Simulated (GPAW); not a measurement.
Two runs on Bi (buckled honeycomb monolayer).

The cell holds 2 atoms: 2 Bi. Cell: a = 4.353 Å, b = 4.353 Å, c = 12.600 Å, α = 90.0°, β = 90.0°, γ = 120.0°. Vacuum lies along c.

```xyz
2
Lattice="4.3533 0.0000 0.0000 -2.1767 3.7701 0.0000 0.0000 0.0000 12.6000" Properties=species:S:1:pos:R:3
Bi    0.0000    2.5134    5.4415
Bi    2.1767    1.2567    7.1585
```

The structure was relaxed with PBE. The runs that relaxed it are not among those shown. Spin-orbit coupling is left out unless a run names it.

The first (GPAW, one-shot HSE06 on PBE, PAW, 6×6×1 mesh, static) moved the gap on the mesh from 0.61 eV to 0.99 eV.

What gap does the second give (GPAW, one-shot PBE0 on PBE, PAW, 6×6×1 mesh, static)?

1.54 eV, that is +0.55 eV from the first. A hybrid holds a fixed share of exchange, and no screening is computed.

Wall times in the study that this comes from, which may hold more runs than are used here (GPAW, Bi, 2 atoms, cutoff 450 eV), all on 4 MPI ranks of Arm Neoverse V1, shared host:

| run | level | k-mesh | wall time |
| --- | --- | --- | --- |
| SCF | PBE | 9×9×1 | 10 s |
| hybrid levels | HSE06 on PBE | 6×6×1 | 3.8 s |
| hybrid levels | PBE0 on PBE | 6×6×1 | 3.8 s |

Each time is that of one step. Some steps read the files of earlier runs, which need not all be listed here.

[Paths, hosts, dates, memory and timing lines, banners, echoed tables and standing remarks are left out of the program output.]

[Logs are printed without paths, hosts, clocks, repeated set-up lines and the standing remarks that a program may print on its own settings, such as how far it seeks lower states.]

[Runs of the session that timed out or met a known fault of the program may be left out.]

[Hosts, paths, dates, database ids (printed as entryN), source tags and the programs' standing remarks are cut or masked in the printed files.]
